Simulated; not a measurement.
Entries from a set of simulations; values are calculated unless marked as measured.

```
Simulated STM of Cu(110) with every third atom of each close-packed row removed
1.0
     3.61000    0.00000    0.00000
     0.00000    7.65797    0.00000
     0.00000    0.00000   22.10531
Cu
14
Direct
  0.00000 0.00000 0.38452
  0.00000 0.33333 0.38452
  0.00000 0.66667 0.38452
  0.50000 0.16667 0.44226
  0.50000 0.50000 0.44226
  0.50000 0.83333 0.44226
  0.00000 0.99865 0.49820
  0.00000 0.33468 0.49820
  0.00000 0.66667 0.50251
  0.50000 0.16667 0.55758
  0.50000 0.50140 0.55682
  0.50000 0.83193 0.55682
  0.00000 0.00089 0.60829
  0.00000 0.33244 0.60829
# method: plane-wave DFT, PBE-D3(BJ), built-in PAW; Tersoff-Hamann images (and 3 further levels or steps)
# program: unnamed code
# settings of one run: cutoff 420 eV, 16×8×1 k-mesh, Fermi-Dirac occupations, smearing width 0.05 eV, surface Cu(110) with every third atom of each close-packed row removed, biases (-0.3, -1, -2, 0.3, 1, 2) V, heights (3.5) Å, PAW set soft 2
# cost: 6 runs, 30 min in all on 4 threads of Arm Neoverse V1, shared host (the runs of this entry)
# notes: The program’s warnings: xc potential rough in thin density. The in-plane cell was held at the value typed in, not relaxed.
# work function: 4.33 eV
# filled states, sample bias -0.3 V, setpoint the mean density at 3.5 Å: corrugation 0.48 Å, highest over Cu
# filled states, sample bias -1 V, setpoint the mean density at 3.5 Å: corrugation 0.63 Å, highest 1.3 Å off the nearest upper atom (Cu)
# filled states, sample bias -2 V, setpoint the mean density at 3.5 Å: corrugation 0.66 Å, highest 1.3 Å off the nearest upper atom (Cu)
# empty states, sample bias +0.3 V, setpoint the mean density at 3.5 Å: corrugation 0.57 Å, highest 1.3 Å off the nearest upper atom (Cu)
# empty states, sample bias +1 V, setpoint the mean density at 3.5 Å: corrugation 0.87 Å, highest 1.3 Å off the nearest upper atom (Cu)
# empty states, sample bias +2 V, setpoint the mean density at 3.5 Å: corrugation 0.74 Å, highest 1.3 Å off the nearest upper atom (Cu)
```

[Logs are printed without paths, hosts, clocks, repeated set-up lines and the standing remarks that a program may print on its own settings, such as how far it seeks lower states.]

[Hosts, paths, dates, database ids (printed as entryN), source tags and the programs' standing remarks are cut or masked in the printed files.]
